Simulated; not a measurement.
# Zr3Mo (Mo on 25 % of the Zr sites, one arrangement): core-level shifts, part 2 of 3

Wanted: how composition and neighbours shift and broaden the core lines of Zr3Mo (Mo on 25 % of the Zr sites, one arrangement).

DFT, LDA, plane-wave PAW, default files, scalar-relativistic.

So far: Starting point; Relaxing the atoms.

## (3) Valence states

The base run gives the projected DOS, from which the spectra are built.

Contents of input.yaml:

```yaml
crystal:
  lattice:
    - [-4.7102777773, 2.7194801427, 5.0262406829]
    - [-4.7102777773, 2.7194801427, -5.0262406829]
    - [-3.1401851848, -5.4389602853, 5.0262406829]
  atoms:
    - { symbol: Mo, position: [0.8578092107, 0.6050309099, 0.7928400904] }
    - { symbol: Zr, position: [0.2858500458, 0.1757545869, 0.8242129775] }
    - { symbol: Zr, position: [0.1865588956, 0.780377173, 0.565936065] }
    - { symbol: Zr, position: [0.7121187917, 0.2463748028, 0.5649100654] }
    - { symbol: Zr, position: [0.5938507534, 0.8689622163, 0.2783360736] }
    - { symbol: Mo, position: [0.0481649127, 0.3994144971, 0.3699691249] }
    - { symbol: Zr, position: [0.442232145, 0.5183924576, 0.0586663829] }
    - { symbol: Zr, position: [-0.0279713523, -0.0163940444, 0.0437301118] }
    - { symbol: Zr, position: [0.3607994493, 0.3386016631, 0.461824123] }
    - { symbol: Zr, position: [0.9141624313, 0.7734594302, 0.3950960313] }
    - { symbol: Zr, position: [0.7844946418, 0.4338549318, 0.1634683162] }
    - { symbol: Zr, position: [0.2323170295, 0.9839442869, 0.2325807976] }
    - { symbol: Mo, position: [0.1335623147, 0.5841762673, -0.0822290707] }
    - { symbol: Zr, position: [0.6477115361, 0.0602505829, -0.0730523405] }
    - { symbol: Mo, position: [0.9833423672, 0.2176255801, 0.7016671802] }
    - { symbol: Zr, position: [0.5116634939, 0.6968413249, 0.7020440715] }
kpoints:
  mp_grid: { grid: [4, 4, 6] }
scf:
  occupations: { method: fermi_dirac, width: 0.08 }
  n_extra_bands: 18
hamiltonian:
  xc: lda
  pseudopotentials: { kind: paw }
output:
  forces: true
  stress: true
  dos:
    projected: true
    de: 0.05
    e_range: [-30, 12]
    method: { smearing: { sigma: 0.1, scheme: gaussian } }
```

Run with:

```bash
dft run input.yaml --threads 4 --pin off --max-ram 14336MiB --backend cpu --events-out ev --progress --plain --runs-dir out
```

Numbers of over 12 decimals in the logs are rounded to 6 here.

What it wrote:

```text
[...]
Crystal: 16 atoms, lattice volume = 343.380 Å³
Basis set: ecut = 420 eV, 6723 PW (Γ)
Bands: 118, of which v1, the nominal top of the filled ones, is band 100 counted from 1 (99 counted from 0)
Symmetry: 1 space group operations
[...]
k-points: 52 of 96 (time reversal used)
[...]
SCF iter   1: F=—  HF=-68298.831084 eV  |F-HF|=—  |Δ(HF+E_count)|=         —  Δρ=7.22e-3  dr2=2.23e-1  ethr=1.77e-3  ⟨swp⟩=6.4  Hψ=21692  notcnv=0
[...]
SCF iter   7: F=-68298.823222 eV  HF=-68298.823222 eV  |F-HF|=1.64e-8  |Δ(HF+E_count)|=   7.21e-8  Δρ=2.58e-6  dr2=3.23e-8  ethr=5.00e-11  ⟨swp⟩=6.3  Hψ=20774  notcnv=0
SCF 1 converged in 7 iterations: F = -68298.823222 eV  dr2 = 3.23e-8
[...]
SCF converged after 7 iterations
Free energy (F): -68298.823222 eV
[...]
Internal energy: -68298.374181 eV  (E = F + TS)
E sigma→0 (E₀):  -68298.598702 eV
Entropy (-TS):   -0.449041 eV (-28.065 meV/atom)
Fermi energy:    14.635537 eV
[...]
--- Forces (eV/Å), atoms counted from 1 ---
  atom   1  Mo     0.02075577     0.00068462    -0.01028279
  atom   2  Zr     0.00181246    -0.01276761    -0.01873150
  atom   3  Zr    -0.02262610     0.00207504    -0.00678458
  atom   4  Zr     0.00608130     0.01979254     0.01066377
  atom   5  Zr     0.00606104    -0.00461475    -0.00254417
  atom   6  Mo     0.00568609    -0.00449536     0.00221386
  atom   7  Zr     0.00628035    -0.01093829     0.00654945
  atom   8  Zr    -0.01943193     0.00279514    -0.00250782
  atom   9  Zr    -0.00868990    -0.00206813     0.01167586
  atom  10  Zr    -0.00402349     0.00554226     0.00295304
  atom  11  Zr     0.01758534     0.00506435     0.01205445
  atom  12  Zr    -0.00307585    -0.00802561    -0.01414772
  atom  13  Mo    -0.01816995     0.00948091     0.00591933
  atom  14  Zr    -0.00873497    -0.00060166     0.00708817
  atom  15  Mo     0.02674404    -0.00810661     0.00297917
  atom  16  Zr    -0.00626527     0.00619351    -0.00708367
  max |Σ_I F_I| component: 1.48e-5 eV/Å
--- Stress (GPa, compression-positive) ---
       -3.172684      -0.165054       0.002761
       -0.165054     -13.252323       0.923666
        0.002761       0.923666      -9.731977
  P = ⅓ Tr σ = -8.7190 GPa (-87.190 kbar)
--- Band table (eV; the first three rows and the last of 52) ---
  k-point 0: bands = [... 96 lower, 14.0142, 14.1909, 14.3333, 14.4349, 14.5654, 14.6966, 14.7715, 14.8844, ... 14 higher]
  k-point 1: bands = [... 96 lower, 14.0659, 14.1943, 14.2334, 14.4332, 14.5335, 14.6850, 14.8006, 14.9071, ... 14 higher]
  k-point 2: bands = [... 96 lower, 14.1045, 14.2333, 14.3090, 14.4189, 14.4513, 14.6640, 14.7830, 14.9102, ... 14 higher]
  k-point 51: bands = [... 96 lower, 14.4036, 14.5192, 14.5355, 14.6067, 14.7196, 14.8252, 14.8551, 14.8934, ... 14 higher]
```

Wall time 1.7 min (4 threads of Intel Xeon at 2.50GHz (Skylake/Cascade Lake), shared host); peak memory 2.1 GiB; 6.6 min of CPU time.

The column dr2 measures how far the density is from self-consistency, as an energy; F and HF (Harris–Foulkes) agree once it is small.

Numbers from this step:

```yaml
free_energy: -68298.8232 eV
energy_at_zero_smearing: -68298.5987 eV
smearing_term_ts: 0.4490 eV
fermi_energy: 14.64 eV
pressure: -8.719 GPa
zero_of_energy: Fermi level
share_of_occupied_states_in_no_projected_shell: 0.0064 of the occupied states in the window
dos_at_the_fermi_level: 21.20 states/eV/cell
```

The DOS has structure finer than the step of the table below, so its rows give means over 1 eV, whole bins alone (the curve runs from -28.8 to 1.43 eV). Peaks (eV: height): total -26.3: 90.7, -1.8: 23.5; Zr 4d -0.5: 15.8; Mo 4d -3.0: 8.19, -2.5: 7.10, -1.8: 9.34; Zr 5s -5.1: 1.04, -4.4: 1.74, -2.7: 3.45, 0.0: 1.23; Mo 5s -5.1: 0.373, -4.4: 0.863, -3.3: 1.21, 0.2: 0.371.

* holds the states left over by the projection beside any projected weight of its own, shared among the starred shells. Table of DOS by E, zero at the Fermi level; means over each step; 7 of 8 lines; values in states/eV/cell:

| E (eV) | total | Zr 4d | Mo 4d | Zr 5s | Mo 5s | Zr 5p* | Mo 5p* |
| --- | --- | --- | --- | --- | --- | --- | --- |
| -28 | 0 | 0 | 0 | 0 | 0 | 0 | 0 |
| -27 | 25.1 | 0.272 | 0.0834 | 0.217 | 0.0866 | 0 | 0.0168 |
| -26 | 46.9 | 0.281 | 0.0996 | 0.142 | 0.0506 | 0 | 0.0295 |
| -25 | 5.0e-4 | 0 | 0 | 0 | 0 | 0 | 0 |
| -24 | 0 | 0 | 0 | 0 | 0 | 0 | 0 |
| -23 | 0 | 0 | 0 | 0 | 0 | 0 | 0 |
| -22 | 0 | 0 | 0 | 0 | 0 | 0 | 0 |
| -21 | 0 | 0 | 0 | 0 | 0 | 0 | 0 |
| -20 | 0 | 0 | 0 | 0 | 0 | 0 | 0 |
| -19 | 0 | 0 | 0 | 0 | 0 | 0 | 0 |
| -18 | 0 | 0 | 0 | 0 | 0 | 0 | 0 |
| -17 | 0 | 0 | 0 | 0 | 0 | 0 | 0 |
| -16 | 0 | 0 | 0 | 0 | 0 | 0 | 0 |
| -15 | 0 | 0 | 0 | 0 | 0 | 0 | 0 |
| -14 | 0 | 0 | 0 | 0 | 0 | 0 | 0 |
| -13 | 0 | 0 | 0 | 0 | 0 | 0 | 0 |
| -12 | 0 | 0 | 0 | 0 | 0 | 0 | 0 |
| -11 | 0 | 0 | 0 | 0 | 0 | 0 | 0 |
| -10 | 0 | 0 | 0 | 0 | 0 | 0 | 0 |
| -9 | 0 | 0 | 0 | 0 | 0 | 0 | 0 |
| -8 | 0 | 0 | 0 | 0 | 0 | 0 | 0 |
| -7 | 0 | 0 | 0 | 0 | 0 | 0 | 0 |
| -6 | 0.0399 | 8.6e-5 | 3.8e-5 | 0.0296 | 0.00993 | 1.4e-4 | 3.2e-5 |
| -5 | 1.18 | 0.0187 | 0.00726 | 0.809 | 0.318 | 0.0205 | 0.00390 |
| -4 | 2.74 | 0.254 | 0.130 | 1.63 | 0.632 | 0.0730 | 0.0180 |
| -3 | 15.9 | 5.88 | 5.55 | 3.19 | 1.01 | 0.228 | 0.0615 |
| -2 | 20.4 | 10.7 | 7.23 | 1.71 | 0.427 | 0.324 | 0.0945 |
| -1 | 20.7 | 13.0 | 6.10 | 0.803 | 0.201 | 0.513 | 0.149 |
| 0 | 21.4 | 14.9 | 3.94 | 1.16 | 0.324 | 0.843 | 0.257 |

Sums over each group's atoms; a table of it gives point samples, which can step over narrow peaks. The DOS of the group by E, zero at the Fermi level; values in states/eV:

| E (eV) | Zr: Zr 4d | Mo: Mo 4d | Zr: Zr 5s | Mo: Mo 5s | Zr: Zr 4p |
| --- | --- | --- | --- | --- | --- |
| -28 | 0 | 0 | 0 | 0 | 0 |
| -27 | 0.215 | 0.0687 | 0.149 | 0.0548 | 28.7 |
| -26 | 0.240 | 0.0881 | 0.0861 | 0.0287 | 41.2 |
| -25 | 0 | 0 | 0 | 0 | 0 |
| -24 | 0 | 0 | 0 | 0 | 0 |
| -23 | 0 | 0 | 0 | 0 | 0 |
| -22 | 0 | 0 | 0 | 0 | 0 |
| -21 | 0 | 0 | 0 | 0 | 0 |
| -20 | 0 | 0 | 0 | 0 | 0 |
| -19 | 0 | 0 | 0 | 0 | 0 |
| -18 | 0 | 0 | 0 | 0 | 0 |
| -17 | 0 | 0 | 0 | 0 | 0 |
| -16 | 0 | 0 | 0 | 0 | 0 |
| -15 | 0 | 0 | 0 | 0 | 0 |
| -14 | 0 | 0 | 0 | 0 | 0 |
| -13 | 0 | 0 | 0 | 0 | 0 |
| -12 | 0 | 0 | 0 | 0 | 0 |
| -11 | 0 | 0 | 0 | 0 | 0 |
| -10 | 0 | 0 | 0 | 0 | 0 |
| -9 | 0 | 0 | 0 | 0 | 0 |
| -8 | 0 | 0 | 0 | 0 | 0 |
| -7 | 0 | 0 | 0 | 0 | 0 |
| -6 | 0 | 0 | 7.9e-5 | 2.6e-5 | 0 |
| -5 | 0.00969 | 0.00354 | 0.750 | 0.273 | 0 |
| -4 | 0.188 | 0.0716 | 1.46 | 0.544 | 0 |
| -3 | 6.62 | 7.30 | 3.18 | 1.03 | 0 |
| -2 | 10.9 | 7.00 | 1.78 | 0.384 | 0 |
| -1 | 12.8 | 6.31 | 0.751 | 0.182 | 0 |
| 0 | 15.0 | 3.77 | 1.19 | 0.336 | 0 |
| 1 | 10.1 | 2.87 | 0.787 | 0.258 | 0 |

Simulated valence spectra by photon energy, shown to 13 eV, since a deeper line would dwarf them at some energies; the 100 % can be that line's tail at the edge; this run's widths, added to any smearing of the DOS itself: Gaussian 0.3 eV, Lorentzian 0.1 eV plus 0.08 an eV of depth. Intensity against binding energy, zero at the Fermi level; values in % of the maximum within 13 eV:

| binding energy (eV) | 21.2 eV | 60 eV | 250 eV | 1486.7 eV | 5414.7 eV |
| --- | --- | --- | --- | --- | --- |
| -1.0 | 2.03 | 2.17 | 2.29 | 2.75 | 4.13 |
| -0.5 | 4.52 | 4.38 | 4.79 | 5.17 | 6.50 |
| 0.0 | 51.4 | 43.4 | 50.9 | 49.1 | 48.2 |
| 0.5 | 99.8 | 88.3 | 99.6 | 96.1 | 89.7 |
| 1.0 | 94.2 | 90.7 | 96.2 | 94.2 | 86.4 |
| 1.5 | 94.4 | 96.7 | 98.3 | 97.6 | 92.0 |
| 2.0 | 84.3 | 89.5 | 89.3 | 90.5 | 95.9 |
| 2.5 | 69.3 | 77.8 | 75.6 | 79.1 | 99.0 |
| 3.0 | 54.7 | 66.6 | 61.8 | 67.0 | 94.6 |
| 3.5 | 20.0 | 25.8 | 24.1 | 28.6 | 58.3 |
| 4.0 | 5.92 | 8.66 | 8.23 | 11.5 | 33.3 |
| 4.5 | 2.84 | 4.93 | 4.66 | 7.44 | 25.7 |
| 5.0 | 1.62 | 3.08 | 2.90 | 4.98 | 17.5 |
| 5.5 | 1.05 | 1.99 | 1.89 | 3.36 | 10.7 |
| 6.0 | 0.748 | 1.36 | 1.31 | 2.40 | 6.47 |
| 6.5 | 0.569 | 1.10 | 1.07 | 2.09 | 5.39 |
| 7.0 | 0.451 | 0.960 | 0.936 | 1.96 | 5.08 |
| 7.5 | 0.367 | 0.877 | 0.856 | 1.92 | 5.01 |
| 8.0 | 0.305 | 0.826 | 0.807 | 1.91 | 5.06 |
| 8.5 | 0.258 | 0.796 | 0.778 | 1.94 | 5.19 |
| 9.0 | 0.221 | 0.782 | 0.764 | 1.98 | 5.37 |
| 9.5 | 0.192 | 0.779 | 0.762 | 2.05 | 5.60 |
| 10.0 | 0.168 | 0.786 | 0.769 | 2.13 | 5.87 |
| 10.5 | 0.148 | 0.802 | 0.784 | 2.23 | 6.18 |
| 11.0 | 0.132 | 0.825 | 0.806 | 2.34 | 6.54 |
| 11.5 | - | 0.855 | 0.835 | 2.47 | 6.94 |
| 12.0 | - | 0.893 | 0.872 | 2.63 | 7.39 |
| 12.5 | - | 0.938 | 0.916 | 2.80 | 7.90 |

Maxima picked by a test of local sharpness, so broad peaks and shoulders can be missing; peaks within 0.45 eV of a curve's cut are left out. Valence peaks, by row:

| photon energy (eV) | binding energy (eV) | height (% of the maximum within 13 eV) | main shell | its share (%) |
| --- | --- | --- | --- | --- |
| 21.2 | 1.65 | 95.3 | Zr 4d | 64.79 |
| 21.2 | 0.5 | 100 | Zr 4d | 77.12 |
| 60 | 26.35 | 121.9 | Zr 4p | 99.16 |
| 60 | 1.7 | 100 | Mo 4d | 62.75 |
| 250 | 26.35 | 118.9 | Zr 4p | 99.05 |
| 250 | 1.65 | 100 | Zr 4d | 55.3 |
| 250 | 0.5 | 99.82 | Zr 4d | 69.19 |
| 1487 | 26.35 | 393.9 | Zr 4p | 99.68 |
| 1487 | 1.7 | 100 | Mo 4d | 47.82 |
| 1487 | 0.5 | 96.36 | Zr 4d | 62.3 |
| 5415 | 26.35 | 1135 | Zr 4p | 99.79 |
| 5415 | 2.6 | 100 | Zr 5s | 33.56 |
| 5415 | 1.8 | 97.61 | Mo 4d | 39.34 |
| 5415 | 0.45 | 89.9 | Zr 4d | 49.41 |

Shapes are the site's partial DOS without matrix elements, which overweights lines from ligand s bands. The intensity by emission energy less the core level's binding energy, zero at the Fermi level; read off at these points; values in % of the unpolarised maximum:

| emission energy less the core level's binding energy (eV) | Mo L-beta2 | Zr L-beta2 |
| --- | --- | --- |
| -28.0 | 0.631 | 0.856 |
| -27.0 | 0.846 | 1.22 |
| -26.0 | 0.876 | 1.25 |
| -25.0 | 0.705 | 0.917 |
| -24.0 | 0.560 | 0.649 |
| -23.0 | 0.490 | 0.513 |
| -22.0 | 0.468 | 0.452 |
| -21.0 | 0.475 | 0.432 |
| -20.0 | 0.500 | 0.436 |
| -19.0 | 0.540 | 0.458 |
| -18.0 | 0.595 | 0.493 |
| -17.0 | 0.665 | 0.542 |
| -16.0 | 0.754 | 0.607 |
| -15.0 | 0.866 | 0.690 |
| -14.0 | 1.01 | 0.797 |
| -13.0 | 1.20 | 0.936 |
| -12.0 | 1.44 | 1.12 |
| -11.0 | 1.77 | 1.36 |
| -10.0 | 2.24 | 1.71 |
| -9.0 | 2.92 | 2.21 |
| -8.0 | 3.98 | 2.97 |
| -7.0 | 5.75 | 4.22 |
| -6.0 | 9.05 | 6.52 |
| -5.0 | 16.3 | 11.5 |
| -4.0 | 35.3 | 24.6 |
| -3.0 | 74.3 | 55.4 |
| -2.0 | 98.5 | 87.2 |
| -1.7 | 100.0 | 93.7 |
| -1.0 | 90.4 | 99.9 |
| 0.0 | 53.3 | 68.8 |
| 1.0 | 22.3 | 25.0 |

The spectra weight each projected shell by its atomic cross section (Dirac–Hartree–Slater) and angular factor, for linear light with the analyser at 30° from the polarisation. Broadening, on top of any smearing of the DOS itself: a Gaussian of 0.3 eV and a Lorentzian of 0.1 eV plus 0.08 times the binding energy (full widths), Fermi edge at 300 K. Curves are cut 10 eV under the photon energy, above any shell that the free atom's threshold puts out of reach, or at the lower edge of the window: 11.2 eV at 21.2 eV, 28.8 eV at 60 eV, 28.8 eV at 250 eV, 28.8 eV at 1486.7 eV and 28.8 eV at 5414.7 eV. A star in tables and legends marks shells that hold the states left over by the projection (0.6 % of the filled ones), a stand-in for orbitals that the files don't project on. Dipole terms alone, which is rough above 3 keV; no background, satellites or final-state effects.

How the area divides among the shells (%):

| shell | 21.2 eV | 60 eV | 250 eV | 1486.7 eV | 5414.7 eV |
| --- | --- | --- | --- | --- | --- |
| Mo 4d | 31.8 | 24.9 | 17.2 | 8.3 | 2.6 |
| Zr 5s | 0.2 | 1.4 | 1.1 | 1.2 | 2.7 |
| Zr 4p | 0.0 | 56.8 | 55.4 | 80.3 | 90.9 |
| Zr 4d | 67.9 | 16.6 | 25.8 | 9.7 | 2.8 |

The largest force component on a free atom is 0.027 eV/Å, so the atoms are at rest for these settings too. At the Fermi level the DOS is 21.20 states/eV a cell, and on the broadened curves Zr 4d holds 70 % of the total there.

(Part 2 of 3 ends here.)

[Logs are printed without paths, hosts, clocks, repeated set-up lines and the standing remarks that a program may print on its own settings, such as how far it seeks lower states.]

[Hosts, paths, dates, database ids (printed as entryN), source tags and the programs' standing remarks are cut or masked in the printed files.]

[Maps of the electrostatic potential energy from the program leave out the sawtooth potential of an applied field or a dipole correction, so their vacuum need not be flat; work functions include it.]
